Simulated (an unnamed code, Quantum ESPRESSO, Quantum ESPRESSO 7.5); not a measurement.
# Band edges of 2H-WSeTe, 1 layer under strain

Wanted: deformation of the bands of 2H-WSeTe, 1 layer, driven from Python.

Main program and level: Quantum ESPRESSO 7.5; plane-wave DFT, PBE, GBRV ultrasoft pseudopotentials (geometry by the unnamed code with PAW datasets; geometry under PBE).

### 1. Set-up

The cell holds 3 atoms: 1 Te, 1 W and 1 Se. Cell: a = 3.435 Å, b = 3.435 Å, c = 18.858 Å, α = 90.0°, β = 90.0°, γ = 120.0°. It derives from WSeTe. Vacuum lies along c.

This sheet is a model structure: its symmetry is held, and its stability is not tested here.

### 2. Relaxation with the unnamed code

The geometry comes first, from a plane-wave PAW code, so that the later runs on this slab share one structure.

input.yaml

```yaml
crystal:
  lattice:
    - [3.435, 0.0, 0.0]
    - [-1.7175, 2.974797262, 0.0]
    - [0.0, 0.0, 18.8575467561]
  atoms:
    - { symbol: Te, position: [0.3333333333, 0.6666666667, 0.397718754] }
    - { symbol: W, position: [0.0, 0.0, 0.5068492371] }
    - { symbol: Se, position: [0.3333333333, 0.6666666667, 0.602281246] }
kpoints:
  mp_grid: { grid: [12, 12, 1] }
hamiltonian:
  xc: pbe
scf:
  occupations: { method: fermi_dirac, width: 0.05 }
  convergence: { dr2_threshold: 1.0e-08 }
efield:
  axis: 3
  dipole_correction: true
  ramp_position: 0.97
  ramp_width: 0.04
relax:
  f_tol: 0.01
  cell: { fix: [c, alpha, beta] }
output:
  write_potential: true
  write_density: true
  volumetric_format: npy
```

On the command line:

```bash
dft run input.yaml --threads 2 --pin off --max-ram 4096MiB --backend cpu --events-out ev --progress --plain --runs-dir out
```

Numbers of over 12 decimals in the logs are rounded to 6 here.

Output:

```text
Warning: relax.cell: scf.convergence.dr2_threshold = 1e-8 eV is looser than the 3e-10 eV advised for a relaxation that steers and ends on the stress (1e-10 eV for each atom of the cell: 3). What an SCF threshold leaves in a stress goes as its square root, and in the free energy as the threshold itself, and one threshold admits the most on a small cell: [figures from the program's tests cut] Set scf.convergence.dr2_threshold to 3e-10 eV or tighter. The threshold is an SCF's pass mark: one that does not reach it within its budget of iterations ends unconverged, or closes short of it on a stop that the run arms, and scf.convergence.dr2_threshold's page says what that costs each kind of run
Engine: dft, aarch64-unknown-linux-gnu
Pseudopotentials: kind: paw
Pseudopotential: Te, paw, valence charge 16, recommended cutoff 420 eV (normal), Te.paw
Pseudopotential: W, paw, valence charge 14, recommended cutoff 420 eV (normal), W.paw
Pseudopotential: Se, paw, valence charge 16, recommended cutoff 420 eV (normal), Se.paw
Functional definition: PBE
  parameter kappa = 0.804
  parameter beta = 0.066725
  exchange = pbe_x(kappa = kappa, mu = beta*pi^2/3)
  correlation = pbe_c(beta = beta)
Crystal: 3 atoms, lattice volume = 192.694 Å³
Basis set: ecut = 420 eV, 3747 PW (Γ), exchange–correlation on 48×48×256 points (8 copies of the dense FFT grid, shifted against one another)
Bands: 28, of which v1, the nominal top of the filled ones, is band 23 counted from 1 (22 counted from 0)
Symmetry: 6 space group operations
Space group: P3m1 (ITA 156), of the structure as read, at distance tolerance 5.8e-5 Å
k-points: 19 of 144 (time reversal used)
Non-local potential: Te, projectors of the file, l = 0: 2, l = 1: 2, l = 2: 2, l = 3: 2
Non-local potential: W, projectors of the file, l = 0: 3, l = 1: 2, l = 2: 2, l = 3: 1
Non-local potential: Se, projectors of the file, l = 0: 2, l = 1: 2, l = 2: 3, l = 3: 1
PAW form: soft (Blöchl's): semilocal exchange-correlation on the pseudo side does not see the compensation charge
PAW one-centre angular grid: Te, 590 points (default); XC on 64 Gauss nodes
PAW one-centre angular grid: W, 590 points (default); XC on 64 Gauss nodes
PAW one-centre angular grid: Se, 590 points (default); XC on 64 Gauss nodes
Initial density: superposition of atomic densities (neutral atoms: chi_scale 0, normalization atom), corrected by the library's trained network
Initial wavefunctions: pseudopotential atomic-orbital guess
Functional: x = pbe(κ = 0.804, μ = 0.219515), c = pbe(β = 0.066725)
SCF iter   1: F=—  HF=-22834.283831 eV  |F-HF|=—  |Δ(HF+E_count)|=         —  Δρ=3.16e-3  dr2=2.39e-2  ethr=1.77e-3  p=-0.023 e·Å  D=-2.19e-2 V/Å  ΔV_dip=0.41 eV  dr2_dipole=6.02e-3  V_vac-E_F(+/−)=4.64/4.22 eV  ⟨swp⟩=8.7  Hψ=2573  notcnv=0
efield: sawtooth ramp at fractional position 0.9700 (set: `efield.ramp_position`, or a place that a band, a saddle search or an elastic batch's reference lends), width 0.0400; the density the first Hamiltonian is built on has a dipole p = -0.023 e·Å; the dipole correction subtracts the counter field D = -2.19e-2 V/Å, which shifts the + side's vacuum level by +0.41 eV against the − side's; the planar-averaged density in the ramp window peaks in size at 6.7e-5 e/Å³
preconditioner: auto → Resta (q_TF=auto, 2.149 Å⁻¹)  ε∞=3.3  [insulator: Δε(μ)=1.043 eV  Ē_g=7.469 eV  σ=0.050 eV  W_gap=1.00  n_scr=30 (ndim 8)  ℏωp=11.3 eV  f_vac=0.606  D(μ)=0.00/eV (n_scr^D=0)  ε∞_Penn≈3.3  vacuum switching on, ρ_ref=4.0e-3 e/Å³]
SCF iter   2: F=—  HF=-22834.287163 eV  |F-HF|=—  |Δ(HF+E_count)|=   3.33e-3  Δρ=1.99e-3  dr2=2.67e-2  ethr=5.19e-5  p=-0.043 e·Å  D=-4.00e-2 V/Å  ΔV_dip=0.75 eV  dr2_dipole=5.13e-3  V_vac-E_F(+/−)=4.79/4.03 eV  ⟨swp⟩=2.1  Hψ=941  notcnv=0  defer=3
SCF iter   3: F=—  HF=-22834.286320 eV  |F-HF|=—  |Δ(HF+E_count)|=   8.43e-4  Δρ=1.25e-3  dr2=6.35e-3  ethr=5.19e-5  p=-0.033 e·Å  D=-3.09e-2 V/Å  ΔV_dip=0.58 eV  dr2_dipole=2.36e-3  V_vac-E_F(+/−)=4.63/4.05 eV  ⟨swp⟩=2.0  Hψ=692  notcnv=0  defer=3
SCF iter   4: F=—  HF=-22834.287108 eV  |F-HF|=—  |Δ(HF+E_count)|=   7.88e-4  Δρ=8.75e-4  dr2=4.32e-3  ethr=1.38e-5  p=-0.040 e·Å  D=-3.72e-2 V/Å  ΔV_dip=0.70 eV  dr2_dipole=1.20e-5  V_vac-E_F(+/−)=4.62/3.92 eV  ⟨swp⟩=2.1  Hψ=650  notcnv=0  defer=3
SCF iter   5: F=—  HF=-22834.286844 eV  |F-HF|=—  |Δ(HF+E_count)|=   2.63e-4  Δρ=2.00e-4  dr2=1.59e-4  ethr=9.40e-6  p=-0.041 e·Å  D=-3.83e-2 V/Å  ΔV_dip=0.72 eV  dr2_dipole=3.44e-7  V_vac-E_F(+/−)=4.63/3.91 eV  ⟨swp⟩=1.8  Hψ=570  notcnv=0  defer=3
SCF iter   6: F=—  HF=-22834.286859 eV  |F-HF|=—  |Δ(HF+E_count)|=   1.41e-5  Δρ=6.09e-5  dr2=1.72e-5  ethr=3.47e-7  p=-0.041 e·Å  D=-3.86e-2 V/Å  ΔV_dip=0.73 eV  dr2_dipole=3.29e-7  V_vac-E_F(+/−)=4.62/3.89 eV  ⟨swp⟩=2.0  Hψ=692  notcnv=0  defer=3
SCF iter   7: F=—  HF=-22834.286829 eV  |F-HF|=—  |Δ(HF+E_count)|=   2.94e-5  Δρ=2.32e-5  dr2=1.51e-6  ethr=3.74e-8  p=-0.041 e·Å  D=-3.89e-2 V/Å  ΔV_dip=0.73 eV  dr2_dipole=3.12e-8  V_vac-E_F(+/−)=4.62/3.88 eV  ⟨swp⟩=2.0  Hψ=670  notcnv=0  defer=3
SCF iter   8: F=—  HF=-22834.286816 eV  |F-HF|=—  |Δ(HF+E_count)|=   1.28e-5  Δρ=5.21e-6  dr2=5.97e-8  ethr=3.29e-9  p=-0.042 e·Å  D=-3.90e-2 V/Å  ΔV_dip=0.74 eV  dr2_dipole=1.70e-9  V_vac-E_F(+/−)=4.62/3.88 eV  ⟨swp⟩=2.1  Hψ=710  notcnv=0  defer=3
SCF iter   9: F=-22834.286816 eV  HF=-22834.286816 eV  |F-HF|=5.29e-9  |Δ(HF+E_count)|=   1.40e-9  Δρ=1.57e-6  dr2=7.92e-9  ethr=2.17e-11  p=-0.042 e·Å  D=-3.90e-2 V/Å  ΔV_dip=0.74 eV  dr2_dipole=4.47e-10  V_vac-E_F(+/−)=4.62/3.88 eV  ⟨swp⟩=10.6  Hψ=3618  notcnv=0
SCF 1 converged in 9 iterations: F = -22834.286816 eV  dr2 = 7.92e-9
  greatest PAW one-centre occupation: 1.000 electrons in one spin orbital (limit 2), on the Se atom at site 2 (counted from 0), in its partial waves of l = 2
relax step   1: F+E_penalty+E_count = -22834.28681623 eV  Δ(F+E_penalty+E_count) = +0.000e0 eV  max|allowed force component| = 2.240e0 eV/Å  Δτ_max = 0.0000 Å  P = -3.819 GPa  Ω = 192.694 Å³  fix = [c, alpha, beta]  reactions: c -6.882 GPa  (9 SCF iters, accepted)
Crystal: 3 atoms, lattice volume = 190.579 Å³
Basis set: ecut = 420 eV, 3699 PW (Γ), exchange–correlation on 48×48×256 points (8 copies of the dense FFT grid, shifted against one another)
Initial density: handed on by an earlier stage of this run
Initial wavefunctions: those handed on with the density
iter 1 solved again at ethr=7.15e-4 eV; its pass at ethr=3.10e-3 eV (dr2=3.29e-1 eV) is discarded
[...]
SCF iter   6: F=—  HF=-22834.705270 eV  |F-HF|=—  |Δ(HF+E_count)|=   3.73e-5  Δρ=1.92e-5  dr2=6.06e-7  ethr=9.44e-9  p=-0.039 e·Å  D=-3.67e-2 V/Å  ΔV_dip=0.69 eV  dr2_dipole=1.15e-8  V_vac-E_F(+/−)=4.61/3.91 eV  ⟨swp⟩=2.9  Hψ=934  notcnv=0
SCF iter   7: F=—  HF=-22834.705270 eV  |F-HF|=—  |Δ(HF+E_count)|=   3.80e-7  Δρ=3.39e-6  dr2=3.30e-8  ethr=1.32e-9  p=-0.039 e·Å  D=-3.67e-2 V/Å  ΔV_dip=0.69 eV  dr2_dipole=4.96e-9  V_vac-E_F(+/−)=4.60/3.91 eV  ⟨swp⟩=2.0  Hψ=688  notcnv=0
SCF iter   8: F=-22834.705270 eV  HF=-22834.705270 eV  |F-HF|=5.86e-9  |Δ(HF+E_count)|=   3.61e-8  Δρ=1.09e-6  dr2=2.68e-9  ethr=2.17e-11  p=-0.039 e·Å  D=-3.67e-2 V/Å  ΔV_dip=0.69 eV  dr2_dipole=6.90e-11  V_vac-E_F(+/−)=4.60/3.91 eV  ⟨swp⟩=10.2  Hψ=3433  notcnv=0
SCF 3 converged in 8 iterations: F = -22834.705270 eV  dr2 = 2.68e-9
relax step   3: F+E_penalty+E_count = -22834.70527010 eV  Δ(F+E_penalty+E_count) = -1.292e-2 eV  max|allowed force component| = 1.122e-1 eV/Å  Δτ_max = 0.0235 Å  P = -0.269 GPa  Ω = 193.816 Å³  energy of the carried Pulay correction = -7.198e-5 eV  fix = [c, alpha, beta]  reactions: c -0.295 GPa  (8 SCF iters, accepted)
[...]
relax step   4: F+E_penalty+E_count = -22834.70641481 eV  Δ(F+E_penalty+E_count) = -1.145e-3 eV  max|allowed force component| = 1.034e-2 eV/Å  Δτ_max = 0.0033 Å  P = -0.008 GPa  Ω = 192.875 Å³  energy of the carried Pulay correction = -1.164e-5 eV  fix = [c, alpha, beta]  reactions: c -0.026 GPa  (7 SCF iters, accepted)
[...]
relax step   5: F+E_penalty+E_count = -22834.70641859 eV  Δ(F+E_penalty+E_count) = -3.783e-6 eV  max|allowed force component| = 6.276e-4 eV/Å  Δτ_max = 0.0007 Å  P = +0.000 GPa  Ω = 192.921 Å³  energy of the carried Pulay correction = -1.454e-5 eV  fix = [c, alpha, beta]  reactions: c -0.003 GPa  (6 SCF iters, accepted)
Initial wavefunctions: pseudopotential atomic-orbital guess (no wavefunctions were taken with the density)
iter 1 solved again at ethr=1.60e-7 eV; its pass at ethr=3.10e-3 eV (dr2=7.37e-5 eV) is discarded
SCF iter   1: F=—  HF=-22834.705808 eV  |F-HF|=—  |Δ(HF+E_count)|=         —  Δρ=5.48e-5  dr2=1.25e-7  ethr=1.60e-7  p=-0.039 e·Å  D=-3.65e-2 V/Å  ΔV_dip=0.69 eV  dr2_dipole=1.16e-9  V_vac-E_F(+/−)=4.60/3.91 eV  ⟨swp⟩=4.2  Hψ=4328  notcnv=0
efield: sawtooth ramp at fractional position 0.9700 (set: `efield.ramp_position`, or a place that a band, a saddle search or an elastic batch's reference lends), width 0.0400; the density the first Hamiltonian is built on has a dipole p = -0.039 e·Å; the dipole correction subtracts the counter field D = -3.65e-2 V/Å, which shifts the + side's vacuum level by +0.69 eV against the − side's; the planar-averaged density in the ramp window peaks in size at 1.0e-5 e/Å³
preconditioner: auto → Resta (q_TF=auto, 2.148 Å⁻¹)  ε∞=3.0  [insulator: Δε(μ)=1.352 eV  Ē_g=8.035 eV  σ=0.050 eV  W_gap=1.00  n_scr=30 (ndim 8)  ℏωp=11.3 eV  f_vac=0.625  D(μ)=0.00/eV (n_scr^D=0)  ε∞_Penn≈3.0  vacuum switching on, ρ_ref=4.7e-3 e/Å³]
SCF iter   2: F=—  HF=-22834.706197 eV  |F-HF|=—  |Δ(HF+E_count)|=   3.89e-4  Δρ=2.75e-5  dr2=3.34e-8  ethr=2.71e-10  p=-0.039 e·Å  D=-3.65e-2 V/Å  ΔV_dip=0.69 eV  dr2_dipole=6.97e-10  V_vac-E_F(+/−)=4.60/3.91 eV  ⟨swp⟩=3.2  Hψ=1187  notcnv=0
SCF iter   3: F=—  HF=-22834.706427 eV  |F-HF|=—  |Δ(HF+E_count)|=   2.30e-4  Δρ=2.85e-6  dr2=3.55e-8  ethr=2.17e-11  p=-0.039 e·Å  D=-3.65e-2 V/Å  ΔV_dip=0.69 eV  dr2_dipole=7.39e-9  V_vac-E_F(+/−)=4.60/3.91 eV  ⟨swp⟩=15.8  Hψ=4194  notcnv=0
SCF iter   4: F=-22834.706432 eV  HF=-22834.706431 eV  |F-HF|=1.46e-6  |Δ(HF+E_count)|=   3.66e-6  Δρ=8.95e-7  dr2=2.53e-9  ethr=2.17e-11  p=-0.039 e·Å  D=-3.65e-2 V/Å  ΔV_dip=0.69 eV  dr2_dipole=4.07e-10  V_vac-E_F(+/−)=4.60/3.91 eV  ⟨swp⟩=9.6  Hψ=3579  notcnv=0
SCF 6 converged in 4 iterations: F = -22834.706432 eV  dr2 = 2.53e-9
relax step   6: F+E_penalty+E_count = -22834.70643212 eV  Δ(F+E_penalty+E_count) = -1.353e-5 eV  max|allowed force component| = 6.407e-4 eV/Å  Δτ_max = 0.0000 Å  P = +0.001 GPa  Ω = 192.921 Å³  fix = [c, alpha, beta]  reactions: c -0.002 GPa  stress off target by 2.72e-3 GPa on what of the cell is left free  SCF on the basis re-selected at this cell (its energy is not comparable with the rows above)  (4 SCF iters)
basis re-selected at this cell: Δ(F+E_penalty+E_count) = -1.353e-5 eV, ΔP = +0.001 GPa vs the last step (what re-selecting the basis moved, of the pressure what is left beyond the Pulay correction that the steps carried, after the strain that the cell walked since its last selection, with what the two solves' SCF thresholds leave and, on support functions, any second-order correction that the steps lacked; it is no m [...]
WARN: The output density's exchange-correlation potential varies sharply where the density is thin. Do not read a vacuum level from v_tot or v_xc, or from such a field of the output density. On a cell that repeats whose density bears no net charge and no dipole along the vacuum's axis use v_es (v_loc + v_h of the components); under efield.dipole_correction with no amplitude use v_es + v_field, which holds any externa [...]
SCF converged after 4 iterations
Free energy (F): -22834.706432 eV
Harris-Foulkes:  -22834.706431 eV  (|F-HF|=1.46e-6)
Internal energy: -22834.706432 eV  (E = F + TS)
E sigma→0 (E₀):  -22834.706432 eV
Entropy (-TS):   -0.000000 eV (-0.000 meV/atom)
Fermi energy:    1.961403 eV
Dipole field:    D = -0.036559 V/Å  (p = -0.038977 e·Å, saw-weighted, corrected)
Work function:   Φ+ = 4.5981 eV   Φ− = 3.9087 eV
Levels:          The Fermi level and band energies are counted from a zero that moves with the ramp; work functions are not
--- Per-component energies (eV) ---
  E_band       = -1245.042356
  E_kinetic    = 749.590017
  E_local      = -34327.908663  (includes V_loc(G=0)·N_el)
  E_nonlocal   = -903.949841
  E_hartree    = 16982.781061
  E_xc         = -495.332079
  E_vxc        = -441.038997  (∫ρ·V_xc dr)
  E_paw        = -15137.141924  (= ΣΔE_a)
  E_vpaw       = -287.689550  (= ΣTr[D̂ρ^β])
  E_aug_tail   = -0.000828  (compensation charges beyond the density's cutoff)
  E_efield     = 0.000712  (sawtooth field / dipole correction)
  E_vefield    = 0.384889  (∫n·V_field dr)
  E_ewald      = 10297.255111
  E_smearing   = -0.000000  (= −TS)
  E_closure    = -0.000000  (closes the sum)
  Σ components = -22834.706432   (vs F -22834.706432, Δ=0.00e0)
--- Forces (eV/Å), atoms counted from 1 ---
  atom   1  Te     0.00000000    -0.00000000     0.00044831
  atom   2  W      0.00000000     0.00000000     0.00020028
  atom   3  Se     0.00000000    -0.00000000    -0.00063680
  max |Σ_I F_I| component: 1.18e-5 eV/Å
--- Stress (GPa, compression-positive) ---
        0.002721       0.000000      -0.000000
        0.000000       0.002721      -0.000000
        0.000000      -0.000000      -0.001656
  P = ⅓ Tr σ = 0.0013 GPa (0.013 kbar)
--- Band table (eV; the first three rows and the last of 19) ---
  k-point 0: bands = [... 19 lower, -0.9071, 0.4329, 0.4329, 1.0974, 4.1099, 4.1099, 4.8620, 4.8620, ... 1 higher]
  k-point 1: bands = [... 19 lower, -0.8512, 0.3116, 0.3120, 1.0860, 3.8483, 4.1549, 4.2975, 4.7818, ... 1 higher]
  k-point 2: bands = [... 19 lower, -0.7679, 0.0241, 0.1096, 0.9153, 3.3795, 3.7693, 3.9854, 4.8676, ... 1 higher]
  k-point 18: bands = [... 19 lower, -2.1172, -1.9124, -0.7378, 1.2863, 2.6378, 3.7087, 4.4711, 5.9285, ... 1 higher]
--- Relaxed structure (5 steps of the walk, 5 accepted, 1 SCFs on fresh bases) ---
  F+E_penalty+E_count = -22834.70643212 eV   max|allowed force component| = 6.407e-4 eV/Å   (the final SCF, on the basis selected at the relaxed cell)
  cell:  # Å, volume = 192.9207 Å³
    - [3.437015, 0, 0]
    - [-1.718508, 2.976542, 0]
    - [0, 0, 18.8575467561]
  atoms:
    - { symbol: Te, position: [0.333333, 0.666667, 0.407373] }
    - { symbol: W, position: [0, -3.7007434155248937e-17, 0.506684] }
    - { symbol: Se, position: [0.333333, 0.666667, 0.592792] }
```

Run time: 20 s. Hardware: 2 threads of Arm Neoverse V2, shared host; peak memory 0.54 GiB; 40 s of CPU time.

Relaxation path:

```
step  energy less that of the first step (eV)  largest force component (eV/Å)  pressure (GPa)  volume (Å³)
   1                                   0.0000                          2.2400           -3.82       192.69
   2                                  -0.4055                          0.5282            0.96       190.58
   3                                  -0.4185                          0.1122           -0.27       193.82
   4                                  -0.4196                          0.0103           -0.01       192.88
   5                                  -0.4196                          0.0006            0.00       192.92
  6*                                  -0.4196                          0.0006            0.00       192.92
```

Relaxation steps marked * repeat the geometry before them on a plane-wave basis chosen anew for their cell, so energy and pressure can jump there.

```
cell as run  before  after  change
      a (Å)   3.435  3.437  +0.1 %
      b (Å)   3.435  3.437  +0.1 %
```

The atoms that moved most (Å, along periodic axes as changes of fractional coordinates times the final cell, across vacuum about the mean position):

```
atom     dx     dy      dz  length
 Te1  0.000  0.000   0.182   0.182
 Se3  0.000  0.000  -0.179   0.179
```

The relaxed structure:

```
Te W Se
1.0
     3.43702    0.00000    0.00000
    -1.71851    2.97654    0.00000
     0.00000    0.00000   18.85755
Te W Se
1 1 1
Direct
  0.33333 0.66667 0.40737
  0.00000 0.00000 0.50668
  0.33333 0.66667 0.59279
```

Read from the output:

| Quantity | Value |
| --- | --- |
| free energy | -22834.7064 eV |
| Fermi energy | 1.961 eV |
| gap by band count | 1.352 eV |
| symmetry operations | 6 |
| dipole along the normal | -0.03898 e·Å |
| vacuum level at the upper face over a Fermi level inside the gap | 4.598 eV |
| vacuum level at the lower face over a Fermi level inside the gap | 3.909 eV |

(Part 1 of 2 ends here.)

[Logs are printed without paths, hosts, clocks, repeated set-up lines and the standing remarks that a program may print on its own settings, such as how far it seeks lower states.]

[Hosts, paths, dates, database ids (printed as entryN), source tags and the programs' standing remarks are cut or masked in the printed files.]

[Maps of the electrostatic potential energy from the unnamed code leave out the sawtooth potential of an applied field or a dipole correction, so their vacuum need not be flat; planar profiles and work functions include it.]
